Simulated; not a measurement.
# Puckered GeSe bilayer (AB) in a perpendicular field, part 3 of 4

What dipole does a perpendicular field induce in the puckered GeSe bilayer (AB), and does the gap follow? A positive field points along +c.

Plane-wave DFT, PBE-D3(BJ), built-in PAW (the session's first sound run).

So far, gap along the path (eV): step 3 (atoms held, field 0, start network) 1.15; step 4 (field 0.1 V/Å) 1.14; step 5 (field -0.1 V/Å) 1.14; step 6 (field 0.5 V/Å) 0.988; step 7 (field -0.3 V/Å) 1.07.

### 8. Response, atoms held

This step: plane-wave DFT, PBE-D3(BJ), built-in PAW; response to a field along the normal, atoms held.

The dipoles give the slope, and the difference of two potentials shows where the field is screened.

This step gave:

```yaml
equivalent_conductor_thickness_p_eps_0ae: 10.18 Å
distance_between_the_outer_atoms: 8.071 Å
```

The dipole of the cell by applied field:

| applied field (V/Å) | dipole of the cell (e·Å) |
| --- | --- |
| -0.300 | -0.286 |
| -0.100 | -0.0954 |
| 0.000 | 0 |
| 0.100 | 0.0954 |
| 0.500 | 0.478 |

Local field over the applied field, running mean. From the potentials at -0.1 and 0.1 V/Å; running mean over 2.5 Å. The local field over applied field by z:

z (Å), local field over applied field and a bar:
```
      4.5      0.998 ##############################
      5.0      0.994 ##############################
      5.5      0.984 ##############################
      6.0      0.955 #############################
      6.5      0.886 ##########################
      7.0      0.752 ######################
      7.5      0.567 #################
      8.0      0.384 ###########
      8.5      0.224 ######
      9.0      0.099 ##
      9.5      0.041 
     10.0      0.040 
     10.5      0.039 
     11.0      0.033 
     11.5      0.062 #
     12.0      0.111 ##
     12.5      0.139 ###
     13.0      0.142 ###
     13.5      0.140 ###
     14.0      0.117 ###
     14.5      0.069 #
     15.0      0.035 
     15.5      0.037 
     16.0      0.041 
     16.5      0.038 
     17.0      0.086 ##
     17.5      0.204 #####
     18.0      0.360 ##########
     18.5      0.540 ################
     19.0      0.727 ######################
     19.5      0.871 ##########################
     20.0      0.949 ############################
     20.5      0.981 #############################
     21.0      0.993 ##############################
     21.5      0.998 ##############################
     22.0      0.999 ##############################
```

Electrons, planar mean, per unit field. Table of induced electron density by z:

z (Å), induced electron density (e/Å³ per V/Å) and a bar from the least value:
```
      4.5    0.00001 ###############
      5.0    0.00002 ###############
      5.5    0.00007 ###############
      6.0    0.00021 ################
      6.5    0.00057 #################
      7.0    0.00145 ####################
      7.5    0.00308 ##########################
      8.0    0.00415 ##############################
      8.5    0.00141 ####################
      9.0   -0.00057 #############
      9.5    0.00016 ###############
     10.0    0.00036 ################
     10.5   -0.00041 #############
     11.0   -0.00004 ###############
     11.5    0.00059 #################
     12.0   -0.00086 ############
     12.5   -0.00203 #######
     13.0   -0.00017 ##############
     13.5    0.00189 ######################
     14.0    0.00120 ###################
     14.5   -0.00052 #############
     15.0   -0.00015 ##############
     15.5    0.00048 #################
     16.0   -0.00024 ##############
     16.5   -0.00034 ##############
     17.0    0.00058 #################
     17.5   -0.00088 ############
     18.0   -0.00403 
     18.5   -0.00333 ###
     19.0   -0.00164 #########
     19.5   -0.00066 ############
     20.0   -0.00024 ##############
     20.5   -0.00009 ##############
     21.0   -0.00003 ###############
     21.5   -0.00001 ###############
     22.0    0.00000 ###############
```

The smaller of the gaps on the path and on the k-mesh, counted as 0 under 0.03 eV. Table of gap by applied field:

| applied field (V/Å) | gap (eV) |
| --- | --- |
| -0.300 | 1.07 |
| -0.100 | 1.14 |
| 0.000 | 1.15 |
| 0.100 | 1.14 |
| 0.500 | 0.988 |

By hand: between -0.1 and 0.1 V/Å the dipole changes by 0.1909 e·Å, a slope of 0.9544 e·Å²/V. A perfect conductor of thickness t has p = ε₀AEt, so t = 180.95 × 0.9544 / 16.959 = 10.18 Å (e/ε₀ = 180.95 V·Å, A in Å²).

The induced dipole is that of a conductor 10.18 Å thick.

### 9. Same geometry, cutoff 420 eV, functional LDA

This step: plane-wave DFT, LDA, built-in PAW.

The geometry is kept and the functional is LDA; other changes against the main runs: SCF threshold 1.0e-10 → 1.0e-09 eV, k-mesh 10×12×1 → 6×6×1 and no dispersion term, which doesn't act on the electrons.

Input file input.yaml:

```yaml
crystal:
  lattice:
    - [4.3158741467, 0.0, 0.0]
    - [0.0, 3.9295510464, 0.0]
    - [0.0, 0.0, 26.071278662]
  atoms:
    - { symbol: Ge, position: [0.0459451738, 0.0, 0.3452074644] }
    - { symbol: Se, position: [0.4524343159, 0.5, 0.3458589317] }
    - { symbol: Se, position: [0.9536181761, 0.0, 0.4412433424] }
    - { symbol: Ge, position: [0.5480023341, 0.5, 0.4427654303] }
    - { symbol: Ge, position: [0.0480023341, 0.5, 0.5572345697] }
    - { symbol: Se, position: [0.4536181761, 0.0, 0.5587566576] }
    - { symbol: Se, position: [0.9524343159, 0.5, 0.6541410683] }
    - { symbol: Ge, position: [0.5459451738, 0.0, 0.6547925356] }
kpoints:
  mp_grid: { grid: [6, 6, 1] }
hamiltonian:
  xc: lda
scf:
  occupations: { method: fermi_dirac, width: 0.02585 }
  convergence: { dr2_threshold: 1.0e-09 }
efield:
  axis: 3
  dipole_correction: true
  ramp_position: 0.9578
  ramp_width: 0.0844
  amplitude: 0.1
output:
  write_potential: true
  write_density: true
  volumetric_format: npy
```

Started as:

```sh
dft run input.yaml --threads 4 --pin off --max-ram 12288MiB --backend cpu --events-out ev --progress --plain --runs-dir out
```

Numbers of over 12 decimals in the logs are rounded to 6 here.

The program printed:

```text
[...]
Crystal: 8 atoms, lattice volume = 442.154 Å³
Basis set: ecut = 420 eV, 8661 PW (Γ)
Bands: 72, of which v1, the nominal top of the filled ones, is band 60 counted from 1 (59 counted from 0)
Symmetry: 2 space group operations
k-points: 16 of 36 (time reversal used)
[...]
SCF iter  13: F=-38397.071274 eV  HF=-38397.071274 eV  |F-HF|=1.67e-10  |Δ(HF+E_count)|=   1.00e-9  Δρ=1.56e-7  dr2=3.53e-10  ethr=1.00e-12  p=0.095 e·Å  D=3.91e-2 V/Å  ΔV_dip=-1.02 eV  dr2_dipole=3.68e-11  V_vac-E_F(+/−)=4.97/3.66 eV  ⟨swp⟩=9.6  Hψ=4013  notcnv=0
SCF 1 converged in 13 iterations: F = -38397.071274 eV  dr2 = 3.53e-10
[...]
SCF converged after 13 iterations
Free energy (F): -38397.071274 eV
[...]
Internal energy: -38397.071274 eV  (E = F + TS)
E sigma→0 (E₀):  -38397.071274 eV
Fermi energy:    1.117458 eV
Dipole field:    D = 0.039045 V/Å  (p = 0.095406 e·Å, saw-weighted, corrected)
Work function:   not extracted (applied field tilts the vacuum); planar V_es + V_field profile in the machine report
[...]
--- Band table (eV; the first three rows and the last of 16) ---
  k-point 0: bands = [... 56 lower, -1.1849, -0.9972, 0.0032, 0.0950, 1.7684, 3.1058, 3.2803, 3.3328, ... 8 higher]
  k-point 1: bands = [... 56 lower, -0.8062, -0.7640, -0.0129, 0.0358, 1.7966, 3.0376, 3.3654, 3.4228, ... 8 higher]
  k-point 2: bands = [... 56 lower, -0.5710, -0.5349, -0.1417, -0.0925, 1.8197, 1.9348, 2.1130, 2.5588, ... 8 higher]
  k-point 15: bands = [... 56 lower, -1.1269, -1.1173, -1.0826, -1.0687, 3.5058, 3.5443, 3.6541, 3.7173, ... 8 higher]
```

Wall time 20 s (4 threads of Arm Neoverse V1, shared host); peak memory 1.2 GiB; 79 s of CPU time.

This step gave:

| Quantity | Value |
| --- | --- |
| dipole along the normal | 0.09541 e·Å |

The dipole is 0.0954 e·Å.

### 10. Same geometry, cutoff 420 eV, functional LDA (run 2)

The same run in the opposite field.

input.yaml, as its differences from that of step 9:

```diff
@@ -26,3 +26,3 @@
   ramp_width: 0.0844
-  amplitude: 0.1
+  amplitude: -0.1
 output:
```

The program printed:

```text
[...]
Crystal: 8 atoms, lattice volume = 442.154 Å³
Basis set: ecut = 420 eV, 8661 PW (Γ)
Bands: 72, of which v1, the nominal top of the filled ones, is band 60 counted from 1 (59 counted from 0)
Symmetry: 2 space group operations
k-points: 16 of 36 (time reversal used)
[...]
k-point 0: bands = [... 56 lower, -1.1849, -0.9972, 0.0032, 0.0950, 1.7684, 3.1058, 3.2803, 3.3328, ... 8 higher]
  k-point 1: bands = [... 56 lower, -0.8062, -0.7640, -0.0129, 0.0358, 1.7966, 3.0376, 3.3654, 3.4228, ... 8 higher]
  k-point 2: bands = [... 56 lower, -0.5710, -0.5349, -0.1417, -0.0925, 1.8197, 1.9348, 2.1130, 2.5588, ... 8 higher]
  k-point 15: bands = [... 56 lower, -1.1269, -1.1173, -1.0826, -1.0687, 3.5058, 3.5443, 3.6541, 3.7173, ... 8 higher]
[key lines of the parts left out:]
SCF converged after 13 iterations
Free energy (F): -38397.071274 eV
Fermi energy:    1.117458 eV
Dipole field:    D = -0.039045 V/Å  (p = -0.095406 e·Å, saw-weighted, corrected)
```

It took 20 s on 4 threads; peak memory 1.2 GiB; 78 s of CPU time.

The dipole is -0.0954 e·Å.

### 11. Response at this level

This step: plane-wave DFT, LDA, built-in PAW; response to a field along the normal, atoms held.

The two signs of the field give the slope at this level.

The induced dipole is that of a conductor 10.18 Å thick.

### 12. Same geometry, cutoff 420 eV, functional PBE

This step: plane-wave DFT, PBE, built-in PAW.

The geometry is kept and the functional is PBE; other changes against the main runs: SCF threshold 1.0e-10 → 1.0e-09 eV, k-mesh 10×12×1 → 6×6×1 and no dispersion term, which doesn't act on the electrons.

input.yaml, as its differences from that of step 10:

```diff
@@ -17,3 +17,3 @@
 hamiltonian:
-  xc: lda
+  xc: pbe
 scf:
@@ -26,3 +26,3 @@
   ramp_width: 0.0844
-  amplitude: -0.1
+  amplitude: 0.1
 output:
```

The program printed:

```text
[...]
Crystal: 8 atoms, lattice volume = 442.154 Å³
Basis set: ecut = 420 eV, 8661 PW (Γ)
Bands: 72, of which v1, the nominal top of the filled ones, is band 60 counted from 1 (59 counted from 0)
Symmetry: 2 space group operations
k-points: 16 of 36 (time reversal used)
[...]
k-point 0: bands = [... 56 lower, -0.9129, -0.7449, 0.2684, 0.3710, 2.1019, 3.4169, 3.6072, 3.6606, ... 8 higher]
  k-point 1: bands = [... 56 lower, -0.5212, -0.4789, 0.2543, 0.3080, 2.1364, 3.3706, 3.7017, 3.7356, ... 8 higher]
  k-point 2: bands = [... 56 lower, -0.2868, -0.2438, 0.1466, 0.1988, 2.1679, 2.2911, 2.4659, 2.8929, ... 8 higher]
  k-point 15: bands = [... 56 lower, -0.8579, -0.8491, -0.8122, -0.7999, 3.8408, 3.8796, 3.9883, 4.0531, ... 8 higher]
[key lines of the parts left out:]
SCF converged after 12 iterations
Free energy (F): -39057.934004 eV
Fermi energy:    1.442032 eV
Dipole field:    D = 0.039046 V/Å  (p = 0.095408 e·Å, saw-weighted, corrected)
```

Wall time 20 s (4 threads); peak memory 1.2 GiB; 77 s of CPU time.

The dipole is 0.0954 e·Å.

### 13. Same geometry, cutoff 420 eV, functional PBE (run 2)

The same run in the opposite field.

input.yaml, as its differences from that of step 12:

```diff
@@ -26,3 +26,3 @@
   ramp_width: 0.0844
-  amplitude: 0.1
+  amplitude: -0.1
 output:
```

The program printed:

```text
[...]
Crystal: 8 atoms, lattice volume = 442.154 Å³
Basis set: ecut = 420 eV, 8661 PW (Γ)
Bands: 72, of which v1, the nominal top of the filled ones, is band 60 counted from 1 (59 counted from 0)
Symmetry: 2 space group operations
k-points: 16 of 36 (time reversal used)
[...]
k-point 0: bands = [... 56 lower, -0.9129, -0.7449, 0.2684, 0.3710, 2.1019, 3.4169, 3.6072, 3.6606, ... 8 higher]
  k-point 1: bands = [... 56 lower, -0.5212, -0.4789, 0.2543, 0.3080, 2.1364, 3.3706, 3.7017, 3.7356, ... 8 higher]
  k-point 2: bands = [... 56 lower, -0.2868, -0.2438, 0.1466, 0.1988, 2.1679, 2.2911, 2.4659, 2.8929, ... 8 higher]
  k-point 15: bands = [... 56 lower, -0.8579, -0.8491, -0.8122, -0.7999, 3.8408, 3.8796, 3.9883, 4.0531, ... 8 higher]
[key lines of the parts left out:]
SCF converged after 12 iterations
Free energy (F): -39057.934004 eV
Fermi energy:    1.442032 eV
Dipole field:    D = -0.039046 V/Å  (p = -0.095409 e·Å, saw-weighted, corrected)
```

It took 20 s on 4 threads; peak memory 1.2 GiB; 77 s of CPU time.

The dipole is -0.0954 e·Å.

### 14. Response at this level

This step: plane-wave DFT, PBE, built-in PAW; response to a field along the normal, atoms held.

The induced dipole is that of a conductor 10.18 Å thick.

### 15. Same geometry, cutoff 500 eV, functional r2SCAN

This step: plane-wave DFT, r2SCAN, built-in PAW.

The geometry is kept and the functional is r2SCAN; other changes against the main runs: SCF threshold 1.0e-10 → 1.0e-09 eV, cutoff 420 → 500, k-mesh 10×12×1 → 6×6×1 and no dispersion term, which doesn't act on the electrons.

input.yaml, as its differences from that of step 13:

```diff
@@ -17,3 +17,3 @@
 hamiltonian:
-  xc: pbe
+  xc: r2scan
 scf:
@@ -26,3 +26,3 @@
   ramp_width: 0.0844
-  amplitude: -0.1
+  amplitude: 0.1
 output:
```

The program printed:

```text
[...]
Crystal: 8 atoms, lattice volume = 442.154 Å³
Basis set: ecut = 500 eV, 11227 PW (Γ), exchange–correlation on 128×120×768 points (64 copies of the dense FFT grid, shifted against one another)
Bands: 72, of which v1, the nominal top of the filled ones, is band 60 counted from 1 (59 counted from 0)
Symmetry: 2 space group operations
k-points: 16 of 36 (time reversal used)
[...]
k-point 0: bands = [... 56 lower, -1.2063, -1.0908, 0.0059, 0.1371, 2.1148, 3.4874, 3.7218, 3.7823, ... 8 higher]
  k-point 1: bands = [... 56 lower, -0.7867, -0.7414, -0.0087, 0.0609, 2.1650, 3.4120, 3.7550, 3.7942, ... 8 higher]
  k-point 2: bands = [... 56 lower, -0.5371, -0.4644, -0.0887, -0.0370, 2.2026, 2.3637, 2.5348, 2.9315, ... 8 higher]
  k-point 15: bands = [... 56 lower, -1.1672, -1.1607, -1.1149, -1.1062, 3.9316, 3.9753, 4.0759, 4.1483, ... 8 higher]
[key lines of the parts left out:]
SCF converged after 14 iterations
Free energy (F): -39125.382492 eV
Fermi energy:    1.373991 eV
Dipole field:    D = 0.038580 V/Å  (p = 0.094270 e·Å, saw-weighted, corrected)
```

Wall time 45 s (4 threads); peak memory 2 GiB.

The dipole is 0.0943 e·Å.

### 16. Same geometry, cutoff 500 eV, functional r2SCAN (run 2)

The same run in the opposite field.

input.yaml, as its differences from that of step 15:

```diff
@@ -26,3 +26,3 @@
   ramp_width: 0.0844
-  amplitude: 0.1
+  amplitude: -0.1
 output:
```

The program printed:

```text
[...]
Crystal: 8 atoms, lattice volume = 442.154 Å³
Basis set: ecut = 500 eV, 11227 PW (Γ), exchange–correlation on 128×120×768 points (64 copies of the dense FFT grid, shifted against one another)
Bands: 72, of which v1, the nominal top of the filled ones, is band 60 counted from 1 (59 counted from 0)
Symmetry: 2 space group operations
k-points: 16 of 36 (time reversal used)
[...]
k-point 0: bands = [... 56 lower, -1.2063, -1.0908, 0.0059, 0.1371, 2.1148, 3.4874, 3.7218, 3.7823, ... 8 higher]
  k-point 1: bands = [... 56 lower, -0.7867, -0.7414, -0.0087, 0.0609, 2.1650, 3.4120, 3.7550, 3.7942, ... 8 higher]
  k-point 2: bands = [... 56 lower, -0.5371, -0.4644, -0.0887, -0.0370, 2.2026, 2.3637, 2.5348, 2.9315, ... 8 higher]
  k-point 15: bands = [... 56 lower, -1.1672, -1.1607, -1.1149, -1.1062, 3.9316, 3.9753, 4.0759, 4.1483, ... 8 higher]
[key lines of the parts left out:]
SCF converged after 14 iterations
Free energy (F): -39125.382492 eV
Fermi energy:    1.373991 eV
Dipole field:    D = -0.038580 V/Å  (p = -0.094270 e·Å, saw-weighted, corrected)
```

The job ended after 45 s (4 threads; peak memory 2 GiB; 3 min of CPU time).

The dipole is -0.0943 e·Å.

### 17. Response at this level

This step: plane-wave DFT, r2SCAN, built-in PAW; response to a field along the normal, atoms held.

The induced dipole is that of a conductor 10.06 Å thick.

### 18. Same geometry, cutoff 420 eV, functional HSE06

This step: plane-wave DFT, HSE06, built-in PAW.

The geometry is kept and the functional is HSE06; other changes against the main runs: SCF threshold 1.0e-10 → 1.0e-09 eV, k-mesh 10×12×1 → 6×6×1 and no dispersion term, which doesn't act on the electrons.

input.yaml, as its differences from that of step 16:

```diff
@@ -17,3 +17,3 @@
 hamiltonian:
-  xc: r2scan
+  xc: hse06
 scf:
@@ -26,3 +26,3 @@
   ramp_width: 0.0844
-  amplitude: -0.1
+  amplitude: 0.1
 output:
```

The program printed:

```text
[...]
Crystal: 8 atoms, lattice volume = 442.154 Å³
Basis set: ecut = 420 eV, 8661 PW (Γ)
Bands: 72, of which v1, the nominal top of the filled ones, is band 60 counted from 1 (59 counted from 0)
Symmetry: 2 space group operations
k-points: 16 of 36 (time reversal used)
[...]
k-point 1: bands = [... 56 lower, -0.9990, -0.9535, -0.1993, -0.1269, 2.3650, 3.6749, 4.0272, 4.0598, ... 1 higher]
  k-point 2: bands = [... 56 lower, -0.7531, -0.6866, -0.2554, -0.1922, 2.3671, 2.5134, 2.7289, 3.1435, ... 1 higher]
  k-point 15: bands = [... 56 lower, -1.4331, -1.4258, -1.3807, -1.3708, 4.1663, 4.2089, 4.3401, 4.4127, ... 1 higher]
  guard bands above this table: 7 of the run's 72 bands. The solve was not asked for them (output.publish_guard_bands: true or output.eigenvalues: true publishes all)
[key lines of the parts left out:]
Free energy (F): -39066.799166 eV
Fermi energy:    1.398727 eV
Dipole field:    D = 0.038620 V/Å  (p = 0.094367 e·Å, saw-weighted, corrected)
```

The job ended after 5.5 min (4 threads; peak memory 11 GiB; 21 min of CPU time).

The dipole is 0.0944 e·Å.

### 19. Same geometry, cutoff 420 eV, functional HSE06 (run 2)

The same run in the opposite field.

input.yaml, as its differences from that of step 18:

```diff
@@ -26,3 +26,3 @@
   ramp_width: 0.0844
-  amplitude: 0.1
+  amplitude: -0.1
 output:
```

The program printed:

```text
[...]
Crystal: 8 atoms, lattice volume = 442.154 Å³
Basis set: ecut = 420 eV, 8661 PW (Γ)
Bands: 72, of which v1, the nominal top of the filled ones, is band 60 counted from 1 (59 counted from 0)
Symmetry: 2 space group operations
k-points: 16 of 36 (time reversal used)
[...]
--- Band table (eV; the first three rows and the last of 16) ---
  k-point 0: bands = [... 56 lower, -1.4761, -1.3050, -0.1991, -0.0469, 2.3099, 3.6832, 3.8689, 3.8960, ... 1 higher]
  k-point 1: bands = [... 56 lower, -0.9990, -0.9535, -0.1993, -0.1269, 2.3650, 3.6749, 4.0272, 4.0598, ... 1 higher]
  k-point 2: bands = [... 56 lower, -0.7531, -0.6866, -0.2554, -0.1922, 2.3671, 2.5134, 2.7289, 3.1435, ... 1 higher]
  k-point 15: bands = [... 56 lower, -1.4331, -1.4258, -1.3807, -1.3708, 4.1663, 4.2089, 4.3401, 4.4127, ... 1 higher]
[...]
[key lines of the parts left out:]
Free energy (F): -39066.799166 eV
Fermi energy:    1.398726 eV
Dipole field:    D = -0.038620 V/Å  (p = -0.094368 e·Å, saw-weighted, corrected)
```

It took 5.4 min on 4 threads; peak memory 11 GiB.

The dipole is -0.0944 e·Å.

### 20. Side by side

Times are for 4 threads of Arm Neoverse V1, shared host. The series side by side:

| no. | functional | field | dipole along the normal (e·Å) | time | memory (GiB) |
| --- | --- | --- | --- | --- | --- |
| 1 | lda | 0.1 V/Å | 0.09541 | 20 s | 1.2 |
| 2 | lda | -0.1 V/Å | -0.09541 | 20 s | 1.2 |
| 3 | pbe | 0.1 V/Å | 0.09541 | 20 s | 1.2 |
| 4 | pbe | -0.1 V/Å | -0.09541 | 20 s | 1.2 |
| 5 | r2scan | 0.1 V/Å | 0.09427 | 45 s | 2.0 |
| 6 | r2scan | -0.1 V/Å | -0.09427 | 45 s | 2.0 |
| 7 | hse06 | 0.1 V/Å | 0.09437 | 5.5 min | 11 |
| 8 | hse06 | -0.1 V/Å | -0.09437 | 5.4 min | 11 |

### 21. Response at this level

This step: plane-wave DFT, HSE06, built-in PAW; response to a field along the normal, atoms held.

The induced dipole is that of a conductor 10.07 Å thick.

(Part 3 of 4 ends here.)

[Logs are printed without paths, hosts, clocks, repeated set-up lines and the standing remarks that a program may print on its own settings, such as how far it seeks lower states.]

[Hosts, paths, dates, database ids (printed as entryN), source tags and the programs' standing remarks are cut or masked in the printed files.]

[Maps of the electrostatic potential energy from the program leave out the sawtooth potential of an applied field or a dipole correction, so their vacuum need not be flat; planar profiles and work functions include it.]
